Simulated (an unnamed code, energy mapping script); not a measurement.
**CrBr2: exchange couplings from total energies**

Aim: the exchange couplings of CrBr2 from the energies of a few collinear orders, and the ordering temperature that they give.

Main program and level: unnamed code; PBEsol with U = 4.38 eV on Cr d, ortho-atomic projectors; plane waves, U on orthogonalised atomic orbitals unless named otherwise, collinear spin, no spin–orbit coupling.

### Step 1. Starting point

Symmetry: C2/m, No. 12, monoclinic system. The conventional cell has a = 7.489 Å, b = 3.662 Å, c = 6.507 Å, α = 90.00°, β = 96.41°, γ = 90.00°. Cr has 6 Br at 2.55 to 3.20 Å nearest. Nearest to Br lie 3 Cr at 2.55 to 3.20 Å. Farther neighbours and most contacts between anions are not listed.

As a file:

```cif
data_structure
_symmetry_space_group_name_H-M 'P 1'
_symmetry_Int_Tables_number 1
_cell_length_a 4.1684
_cell_length_b 4.1684
_cell_length_c 6.5067
_cell_angle_alpha 95.760
_cell_angle_beta 95.760
_cell_angle_gamma 52.115
_cell_volume 88.67
loop_
_atom_site_label
_atom_site_type_symbol
_atom_site_fract_x
_atom_site_fract_y
_atom_site_fract_z
_atom_site_occupancy
Cr1 Cr 0.00000 0.00000 0.00000 1
Br2 Br 0.64577 0.64577 0.23323 1
Br3 Br 0.35423 0.35423 0.76677 1
```

The cell comes from a database of computed structures, and need not be the one that the compound takes in experiment.

The U corrects the self-interaction that lets semilocal functionals spread d and f electrons too far. Its value here is typed, not computed.

### Step 2. One set of occupation matrices for all orders

A corrected shell can settle in several orbital fillings. One parallel run, with an occupation width a fifth wider than the orders use, therefore is to supply the occupation matrices. All orders start from them.

Contents of input.yaml:

```yaml
crystal:
  lattice:
    - [3.744669, -1.831055, 0.0]
    - [3.744669, 1.831055, 0.0]
    - [-0.726847, 0.0, 6.465946]
  atoms:
    - { symbol: Cr, position: [0.0, 0.0, 0.0], spin: 3.0 }
    - { symbol: Br, position: [0.645774, 0.645774, 0.233228] }
    - { symbol: Br, position: [0.354226, 0.354226, 0.766772] }
magnetization:
  spin_polarized: true
kpoints:
  mp_grid: { grid: [8, 8, 5] }
hamiltonian:
  xc: pbesol
  hubbard:
    sites: [{ species: Cr, l: d, u_eff: 4.38 }]
    projectors: ortho-atomic
scf:
  occupations: { method: fermi_dirac, width: 0.06 }
output:
  eigenvalues: true
```

Launch:

```console
$ dft run input.yaml --threads 4 --pin off --max-ram 8192MiB --backend cpu --events-out ev --progress --plain --runs-dir out
```

Numbers of over 12 decimals in the logs are rounded to 6 here.

The log of the run:

```text
Engine: dft, aarch64-unknown-linux-gnu
Pseudopotentials: kind: paw
Pseudopotential: Cr, paw, valence charge 14, recommended cutoff 420 eV (normal), Cr.paw
Pseudopotential: Br, paw, valence charge 7, recommended cutoff 420 eV (normal), Br.paw
Functional definition: PBEsol
  exchange = pbesol_x
  correlation = pbesol_c
Crystal: 3 atoms, lattice volume = 88.670 Å³
Basis set: ecut = 420 eV, 1723 PW (Γ)
Bands: 20, of which v1, the nominal top of the filled ones, is band 14 counted from 1 (13 counted from 0)
Symmetry: 4 space group operations
Space group: C2/m (ITA 12), of the structure as read, at distance tolerance 4.5e-5 Å
Magnetic group: BNS 12.58 (UNI 65), of the structure as read, at distance tolerance 4.5e-5 Å
k-points: 93 of 320
Non-local potential: Cr, projectors of the file, l = 0: 3, l = 1: 2, l = 2: 3, l = 3: 1
Non-local potential: Br, projectors of the file, l = 0: 2, l = 1: 2, l = 2: 2
PAW form: soft (Blöchl's): semilocal exchange-correlation on the pseudo side does not see the compensation charge
PAW frozen core: Cr, regenerated for the run's functional, and the local potential with it (the file was generated under x = pbe(κ = 0.804, μ = 0.219515), c = pbe(β = 0.066725))
PAW frozen core: Br, regenerated for the run's functional, and the local potential with it (the file was generated under x = pbe(κ = 0.804, μ = 0.219515), c = pbe(β = 0.066725))
PAW one-centre angular grid: Cr, 590 points (default); XC on 64 Gauss nodes
PAW one-centre angular grid: Br, 110 points (default); XC on 64 Gauss nodes
Initial density: superposition of atomic densities (chi_scale 0.1, normalization cell, long waves kept (reshape's long-wave potential 0.18 eV rms))
Starting moments: Σ|m| = 3 μB on 1 of 3 sites
Initial wavefunctions: pseudopotential atomic-orbital guess
Functional: x = pbesol(κ = 0.804, μ = 0.123457), c = pbesol(β = 0.046)
SCF iter   1: F=—  HF=-8822.649041 eV  |F-HF|=—  |Δ(HF+E_count)|=         —  Δρ=7.46e-2 (↑7.46e-2 ↓1.99e-2)  dr2=1.02e1  dr2_m=1.22e0  M=4.000 μB ∫|m|=4.623 μB  β_m=1.00  ethr=3.10e-3  ⟨swp⟩=6.2  Hψ=18207  notcnv=0
preconditioner: auto → Kerker (q_TF=auto, 2.251 Å⁻¹)  [metal: Δε(μ)=0.111 eV  Ē_g=9.057 eV  σ=0.060 eV  W_gap=0.43  n_scr=22 (ndim 8)  ℏωp=17.6 eV  f_vac=0.077  D(μ)=0.38/eV (n_scr^D=0)]
spin=Collinear: Kerker preconditioning applied to the charge; magnetization (m = ρ↑ − ρ↓) channel mixes plain (no charge-response kernel on spin).
SCF iter   2: F=—  HF=-8821.807732 eV  |F-HF|=—  |Δ(HF+E_count)|=   8.41e-1  Δρ=1.65e-2 (↑1.65e-2 ↓1.12e-2)  dr2=2.02e0  dr2_m=2.86e-2  M=4.000 μB ∫|m|=4.671 μB  β_m=1.00  ethr=3.10e-3  ⟨swp⟩=2.8  Hψ=8833  notcnv=0  defer=183
[...]
SCF iter  19: F=-8822.390298 eV  HF=-8822.390298 eV  |F-HF|=3.86e-8  |Δ(HF+E_count)|=   3.29e-9  Δρ=7.28e-6 (↑7.28e-6 ↓1.47e-6)  dr2=6.47e-8  dr2_m=8.14e-9  M=4.000 μB ∫|m|=4.373 μB  β_m=0.95  ethr=3.57e-10  ⟨swp⟩=5.5  Hψ=14188  notcnv=0
SCF iter  20: F=-8822.390298 eV  HF=-8822.390298 eV  |F-HF|=1.33e-9  |Δ(HF+E_count)|=   1.98e-9  Δρ=1.10e-6 (↑1.10e-6 ↓3.28e-7)  dr2=1.54e-9  dr2_m=1.97e-10  M=4.000 μB ∫|m|=4.373 μB  ethr=2.31e-10  ⟨swp⟩=1.0  Hψ=10428  notcnv=0
SCF 1 converged in 20 iterations: F = -8822.390298 eV  dr2 = 1.54e-9
[...]
Symmetry: 2 space group operations
k-points: 162 of 320
[...]
Starting moments: Σ|m| = 3 μB on 1 of 3 sites; this step starts from the density that it was given
[...]
spin=Collinear: Resta preconditioning applied to the charge; magnetization (m = ρ↑ − ρ↓) channel mixes plain (no charge-response kernel on spin).
an SCF along what the orbitals of the run's state read of its open shells (or to have them read: on a GPU, or by another smearing), with 2 of the crystal's symmetry operations given up (162 k-points in place of 93), reached no lower state that the run goes on to. This is no proof of a minimum
SCF converged after 20 iterations
an eigenvalue changed by more than its tolerance at an iteration that met the thresholds in force, so the SCF went on 1 time: the last check found none over its tolerance
Magnetization: 4.0000 μB (16.0000 up, 12.0000 down)
Absolute magnetization: 4.3697 μB (∫|ρ↑−ρ↓|, with the PAW one-centre terms)
Spin contamination: 0.0632 ħ² per cell (⟨S²⟩ above its minimum at these occupations)
Per-site moments (μB) at R_I (Å): [(3.607041, 1.049847), (-0.065148, 1.049847), (-0.065148, 1.049847)]
Free energy (F): -8822.390298 eV
Harris-Foulkes:  -8822.390298 eV  (|F-HF|=1.33e-9)
Internal energy: -8822.390298 eV  (E = F + TS)
E sigma→0 (E₀):  -8822.390298 eV
Entropy (-TS):   -0.000000 eV (-0.000 meV/atom)
Fermi energy:    4.215539 eV
--- Per-component energies (eV) ---
  E_band       = -387.068610
  E_kinetic    = 606.424559
  E_local      = -3153.877304  (includes V_loc(G=0)·N_el)
  E_nonlocal   = 228.538116
  E_hartree    = 1294.559096
  E_xc         = -658.180100
  E_vxc        = -380.541808  (∫ρ·V_xc dr)
  E_hubbard    = 1.179287  (on-site DFT+U / exact-exchange correction)
  E_vhub       = -7.804307  (the Hubbard potential's part of the band-sum identity)
  E_paw        = -5578.042518  (= ΣΔE_a)
  E_vpaw       = -268.925023  (= ΣTr[D̂ρ^β])
  E_aug_tail   = 0.000340  (compensation charges beyond the density's cutoff)
  E_ewald      = -1563.336315
  E_core_change = 0.344540  (= ΣΔE_core)
  E_smearing   = -0.000000  (= −TS)
  E_closure    = 0.000000  (closes the sum)
  Σ components = -8822.390298   (vs F -8822.390298, Δ=0.00e0)
--- Band table (eV; the first three rows and the last of 186) ---
  k-point 0 ↑: bands = [... 10 lower, 1.1095, 1.6076, 2.2532, 2.2797, 2.3649, 3.3012, 5.6462, 6.9363, ... 2 higher]
  k-point 1 ↑: bands = [... 10 lower, 1.1116, 1.5804, 2.0868, 2.2324, 2.2667, 3.3253, 5.6726, 7.3238, ... 2 higher]
  k-point 2 ↑: bands = [... 10 lower, 1.1153, 1.4114, 1.7722, 2.1987, 2.2303, 3.3585, 5.7151, 8.0343, ... 2 higher]
  k-point 92 ↓: bands = [... 10 lower, 1.8656, 1.8979, 7.5402, 8.0940, 9.0084, 9.1061, 9.1661, 9.3438, ... 2 higher]
Occupation matrices written to <dir>
```

Run time: 11 s. Hardware: 4 threads of Arm Neoverse V2, shared host; peak memory 1.2 GiB.

In the SCF lines HF is the Harris–Foulkes energy and dr2 the Hartree energy of the density residual, in eV; the loop may stop once dr2 is under the threshold and the program's other checks hold. Hψ counts applications of the Hamiltonian.

This step gave:

| Quantity | Value |
| --- | --- |
| final state | ferromagnetic |
| electrons in the corrected shells | 4.641 e |
| largest moment | 3.607 μB |

### Step 3. Run 1 (parallel; cell A, 6 atoms)

The parallel order is the zero of energy for this cell and mesh.

Contents of input.yaml:

```yaml
crystal:
  lattice:
    - [3.744669, -1.831055, 0.0]
    - [0.726847, 0.0, -6.465946]
    - [3.744669, 5.493165, 0.0]
  atoms:
    - { symbol: Cr, position: [0.0, 0.0, 0.0], spin: 3.0 }
    - { symbol: Cr, position: [0.5, 0.0, 0.5], spin: 3.0 }
    - { symbol: Br, position: [0.968661, 0.766772, 0.322887] }
    - { symbol: Br, position: [0.468661, 0.766772, 0.822887] }
    - { symbol: Br, position: [0.531339, 0.233228, 0.177113] }
    - { symbol: Br, position: [0.031339, 0.233228, 0.677113] }
magnetization:
  spin_polarized: true
kpoints:
  mp_grid: { grid: [7, 5, 4] }
hamiltonian:
  xc: pbesol
  hubbard:
    sites:
      - { species: Cr, l: d, u_eff: 4.38 }
      - { site: 0, l: d, u_eff: 4.38, starting_ns: [{ spin: up, occupation_matrix: cr1_major }, { spin: down, occupation_matrix: cr1_minor }] }
      - { site: 1, l: d, u_eff: 4.38, starting_ns: [{ spin: up, occupation_matrix: cr1_major }, { spin: down, occupation_matrix: cr1_minor }] }
    projectors: ortho-atomic
    occupation_matrices:
      cr1_major:
        matrix:
          - [0.994, 0.001, 0.0, 0.0, 0.0]
          - [0.001, 0.989, 0.0, -0.004, 0.0]
          - [0.0, 0.0, 0.532, 0.0, 0.282]
          - [0.0, -0.004, 0.0, 0.991, 0.0]
          - [0.0, 0.0, 0.282, 0.0, 0.823]
      cr1_minor:
        matrix:
          - [0.03, -0.006, 0.0, 0.003, 0.0]
          - [-0.006, 0.041, 0.0, 0.011, 0.0]
          - [0.0, 0.0, 0.13, 0.0, -0.063]
          - [0.003, 0.011, 0.0, 0.044, 0.0]
          - [0.0, 0.0, -0.063, 0.0, 0.067]
scf:
  occupations: { method: fermi_dirac, width: 0.05 }
output:
  eigenvalues: true
```

The log of the run:

```text
[...]
Crystal: 6 atoms, lattice volume = 177.340 Å³
Basis set: ecut = 420 eV, 3447 PW (Γ)
Bands: 38, of which v1, the nominal top of the filled ones, is band 28 counted from 1 (27 counted from 0)
Symmetry: 4 space group operations
[...]
k-points: 71 of 140
[...]
Starting moments: Σ|m| = 6 μB on 2 of 6 sites
[...]
SCF iter   1: F=—  HF=-17645.748854 eV  |F-HF|=—  |Δ(HF+E_count)|=         —  Δρ=6.15e-2 (↑6.15e-2 ↓2.01e-2)  dr2=1.26e1  dr2_m=1.95e0  M=8.000 μB ∫|m|=8.802 μB  β_m=1.00  ethr=3.10e-3  ⟨swp⟩=9.0  Hψ=25143  notcnv=0  defer=7
[...]
SCF iter  12: F=-17644.780614 eV  HF=-17644.780614 eV  |F-HF|=1.08e-7  |Δ(HF+E_count)|=   2.56e-6  Δρ=4.26e-6 (↑2.39e-6 ↓4.26e-6)  dr2=3.97e-8  dr2_m=1.28e-8  M=8.000 μB ∫|m|=8.746 μB  ethr=1.79e-10  ⟨swp⟩=7.9  Hψ=25252  notcnv=0
SCF 1 converged in 12 iterations: F = -17644.780614 eV  dr2 = 3.97e-8
[...]
SCF converged after 12 iterations
Magnetization: 8.0000 μB (32.0000 up, 24.0000 down)
Absolute magnetization: 8.7392 μB (∫|ρ↑−ρ↓|, with the PAW one-centre terms)
[...]
Per-site moments (μB) at R_I (Å): [(3.607070, 1.049847), (3.607070, 1.049847), (-0.065167, 1.049847), (-0.065167, 1.049847), (-0.065167, 1.049847), (-0.065167, 1.049847)]
Free energy (F): -17644.780614 eV
[...]
Internal energy: -17644.780614 eV  (E = F + TS)
E sigma→0 (E₀):  -17644.780614 eV
Fermi energy:    4.222485 eV
[...]
--- Specified on-site occupations, and those of the state reported ---
  electrons in the specified blocks: 9.2820 specified, 9.2812 found
  site 1 (l=d) ↓: largest change of an orbital's occupation 0.0008; electrons 0.3120 specified, 0.3117 found; spectral distance 0.0010
[...]
site 0 (l=d) ↑: largest change of an orbital's occupation 0.0005; electrons 4.3290 specified, 4.3289 found; spectral distance 0.0006
[...]
--- Band table (eV; the first three rows and the last of 142) ---
  k-point 0 ↑: bands = [... 24 lower, 1.6055, 1.6076, 1.6815, 2.2532, 2.2797, 2.3649, 3.3012, 3.3249, ... 6 higher]
  k-point 1 ↑: bands = [... 24 lower, 1.4388, 1.6812, 2.0327, 2.0491, 2.2631, 2.5114, 3.1572, 3.2538, ... 6 higher]
  k-point 2 ↑: bands = [... 24 lower, 1.7243, 1.7243, 2.0106, 2.0106, 2.4903, 2.4903, 3.0798, 3.0798, ... 6 higher]
  k-point 70 ↓: bands = [... 24 lower, 7.8527, 7.9281, 8.0454, 8.2621, 8.6139, 8.7789, 8.9984, 9.0101, ... 6 higher]
Occupation matrices written to <dir>
```

The job ended after 17 s (4 threads; peak memory 1.1 GiB).

Spin moment in the sphere by atom:

```tsv
atom	spin moment in the sphere (μB)
Cr1	3.61
Cr2	3.61
Br3	-0.07
Br4	-0.07
Br5	-0.07
Br6	-0.07
```

The run ends ferromagnetic.

### Step 4. Compensated +− start in cell A (6 atoms)

This order reverses 2 of the 2 neighbours at 3.66 Å, 2 of the 4 neighbours at 4.17 Å and 0 of the 2 neighbours at 6.51 Å, counted for an average magnetic atom.

Changes to input.yaml since step 3:

```diff
@@ -7,3 +7,3 @@
     - { symbol: Cr, position: [0.0, 0.0, 0.0], spin: 3.0 }
-    - { symbol: Cr, position: [0.5, 0.0, 0.5], spin: 3.0 }
+    - { symbol: Cr, position: [0.5, 0.0, 0.5], spin: -3.0 }
     - { symbol: Br, position: [0.968661, 0.766772, 0.322887] }
@@ -22,3 +22,3 @@
       - { site: 0, l: d, u_eff: 4.38, starting_ns: [{ spin: up, occupation_matrix: cr1_major }, { spin: down, occupation_matrix: cr1_minor }] }
-      - { site: 1, l: d, u_eff: 4.38, starting_ns: [{ spin: up, occupation_matrix: cr1_major }, { spin: down, occupation_matrix: cr1_minor }] }
+      - { site: 1, l: d, u_eff: 4.38, starting_ns: [{ spin: up, occupation_matrix: cr1_minor }, { spin: down, occupation_matrix: cr1_major }] }
     projectors: ortho-atomic
```

The log of the run:

```text
[...]
Crystal: 6 atoms, lattice volume = 177.340 Å³
Basis set: ecut = 420 eV, 3447 PW (Γ)
Bands: 38, of which v1, the nominal top of the filled ones, is band 28 counted from 1 (27 counted from 0)
Symmetry: 2 space group operations
[...]
k-points: 71 of 140
[...]
Starting moments: Σ|m| = 6 μB on 2 of 6 sites
Starting magnetic order: antiferromagnet; a translation exchanges its spin sublattices: spin-degenerate at every k-point
[...]
the translation (0.5, 0, 0.5) carries every atom to within crystal.symmetry.tolerance of an atom of its element with the starting moment reversed, but both spin channels are solved: the dense FFT box has an odd point count along it
SCF iter   1: F=—  HF=-17645.765548 eV  |F-HF|=—  |Δ(HF+E_count)|=         —  Δρ=4.55e-2 (↑4.55e-2 ↓4.55e-2)  dr2=1.27e1  dr2_m=1.90e0  M=-0.000 μB ∫|m|=8.683 μB  β_m=1.00  ethr=3.10e-3  ⟨swp⟩=7.8  Hψ=24747  notcnv=0  defer=38
[...]
SCF iter  14: F=-17644.776347 eV  HF=-17644.776347 eV  |F-HF|=1.65e-8  |Δ(HF+E_count)|=   3.20e-8  Δρ=1.96e-6 (↑1.90e-6 ↓1.96e-6)  dr2=2.44e-8  dr2_m=2.12e-9  M=0.000 μB ∫|m|=8.638 μB  ethr=1.25e-11  ⟨swp⟩=1.4  Hψ=15684  notcnv=0
SCF 1 converged in 14 iterations: F = -17644.776347 eV  dr2 = 2.44e-8
[...]
SCF converged after 14 iterations
[...]
Magnetization: 0.0000 μB (28.0000 up, 28.0000 down)
Absolute magnetization: 8.6275 μB (∫|ρ↑−ρ↓|, with the PAW one-centre terms)
[...]
Per-site moments (μB) at R_I (Å): [(3.595481, 1.049847), (-3.595479, 1.049847), (-0.00717829, 1.049847), (0.00717895, 1.049847), (0.00717895, 1.049847), (-0.00717829, 1.049847)]
Free energy (F): -17644.776347 eV
[...]
Internal energy: -17644.776347 eV  (E = F + TS)
E sigma→0 (E₀):  -17644.776347 eV
Fermi energy:    4.123433 eV
[...]
--- Specified on-site occupations, and those of the state reported ---
  electrons in the specified blocks: 9.2820 specified, 9.2870 found
[...]
--- Band table (eV; the first three rows and the last of 142) ---
  k-point 0 ↑: bands = [... 24 lower, 2.2729, 2.3129, 2.3566, 3.0340, 5.6077, 6.9415, 8.1090, 8.1704, ... 6 higher]
  k-point 1 ↑: bands = [... 24 lower, 2.1169, 2.2609, 2.4931, 3.0540, 5.4745, 7.4928, 8.0370, 8.2336, ... 6 higher]
  k-point 2 ↑: bands = [... 24 lower, 2.0236, 2.1692, 2.5051, 3.0809, 5.3719, 7.7627, 8.2450, 8.3778, ... 6 higher]
  k-point 70 ↓: bands = [... 24 lower, 1.8632, 1.9964, 2.1819, 2.9776, 5.2696, 7.8855, 8.1997, 8.5684, ... 6 higher]
Occupation matrices written to <dir>
```

It took 23 s on 4 threads; peak memory 1.1 GiB.

Spin moment in the sphere by atom:

```tsv
atom	spin moment in the sphere (μB)
Cr1	3.60
Cr2	-3.60
Br3	-0.01
Br4	0.01
Br5	0.01
Br6	-0.01
```

The run ends antiferromagnetic, 2.13 meV a magnetic atom above the parallel order of its cell.

### Step 5. Order 3: parallel, cell B of 6 atoms

The parallel order again, as the reference for this cell.

This run holds the same structure in another cell (a 4.168 → 3.662 Å, b 6.507 → 7.367 Å, c 6.648 → 7.489 Å, α 86.4 → 114.2°, β 81.8 → 90.0°, γ 84.2 → 104.4°).

Contents of input.yaml:

```yaml
crystal:
  lattice:
    - [0.0, -3.66211, 0.0]
    - [-3.017822, 1.831055, -6.465946]
    - [7.489338, 0.0, 0.0]
  atoms:
    - { symbol: Cr, position: [0.0, 0.0, 0.0], spin: 3.0 }
    - { symbol: Cr, position: [0.5, 0.0, 0.5], spin: 3.0 }
    - { symbol: Br, position: [0.883386, 0.766772, 0.52916] }
    - { symbol: Br, position: [0.383386, 0.766772, 0.02916] }
    - { symbol: Br, position: [0.616614, 0.233228, 0.97084] }
    - { symbol: Br, position: [0.116614, 0.233228, 0.47084] }
magnetization:
  spin_polarized: true
kpoints:
  mp_grid: { grid: [8, 8, 4] }
hamiltonian:
  xc: pbesol
  hubbard:
    sites:
      - { species: Cr, l: d, u_eff: 4.38 }
      - { site: 0, l: d, u_eff: 4.38, starting_ns: [{ spin: up, occupation_matrix: cr1_major }, { spin: down, occupation_matrix: cr1_minor }] }
      - { site: 1, l: d, u_eff: 4.38, starting_ns: [{ spin: up, occupation_matrix: cr1_major }, { spin: down, occupation_matrix: cr1_minor }] }
    projectors: ortho-atomic
    occupation_matrices:
      cr1_major:
        matrix:
          - [0.994, 0.001, 0.0, 0.0, 0.0]
          - [0.001, 0.989, 0.0, -0.004, 0.0]
          - [0.0, 0.0, 0.532, 0.0, 0.282]
          - [0.0, -0.004, 0.0, 0.991, 0.0]
          - [0.0, 0.0, 0.282, 0.0, 0.823]
      cr1_minor:
        matrix:
          - [0.03, -0.006, 0.0, 0.003, 0.0]
          - [-0.006, 0.041, 0.0, 0.011, 0.0]
          - [0.0, 0.0, 0.13, 0.0, -0.063]
          - [0.003, 0.011, 0.0, 0.044, 0.0]
          - [0.0, 0.0, -0.063, 0.0, 0.067]
scf:
  occupations: { method: fermi_dirac, width: 0.05 }
output:
  eigenvalues: true
```

The log of the run:

```text
[...]
Crystal: 6 atoms, lattice volume = 177.340 Å³
Basis set: ecut = 420 eV, 3457 PW (Γ)
Bands: 38, of which v1, the nominal top of the filled ones, is band 28 counted from 1 (27 counted from 0)
Symmetry: 8 space group operations
[...]
k-points: 78 of 256
[...]
Starting moments: Σ|m| = 6 μB on 2 of 6 sites
[...]
k-point 0 ↑: bands = [... 24 lower, 1.6854, 1.8394, 1.9350, 2.2532, 2.2797, 2.3649, 3.2152, 3.3012, ... 6 higher]
  k-point 1 ↑: bands = [... 24 lower, 1.8258, 1.9406, 2.0549, 2.2173, 2.3073, 2.3745, 3.0038, 3.0152, ... 6 higher]
  k-point 2 ↑: bands = [... 24 lower, 2.1059, 2.1059, 2.1877, 2.1877, 2.3739, 2.3739, 2.6403, 2.6403, ... 6 higher]
  k-point 77 ↓: bands = [... 24 lower, 8.0331, 8.0331, 8.3084, 8.3084, 8.6870, 8.6870, 8.8874, 8.8874, ... 6 higher]
Occupation matrices written to <dir>
[key lines of the parts left out:]
SCF converged after 12 iterations
Magnetization: 8.0000 μB (32.0000 up, 24.0000 down)
Free energy (F): -17644.780579 eV
Fermi energy:    4.217476 eV
```

Run time: 14 s. Hardware: 4 threads; peak memory 1.1 GiB.

The run ends ferromagnetic. For each magnetic atom its energy differs from the parallel run of the first cell by 0.02 meV, an error that one common reference would have brought in.

[end of part 1 of 2]

[Logs and program files are shortened in this print: banners, set-up blocks, solver, clock and traceback lines can be left out without a mark of their own.]

[Logs are printed without paths, hosts, clocks, repeated set-up lines and the standing remarks that a program may print on its own settings, such as how far it seeks lower states.]

[Hosts, paths, dates, database ids (printed as entryN), source tags and the programs' standing remarks are cut or masked in the printed files.]

[Where a cell is said to come from a database of computed structures, the database is the Materials Project.]
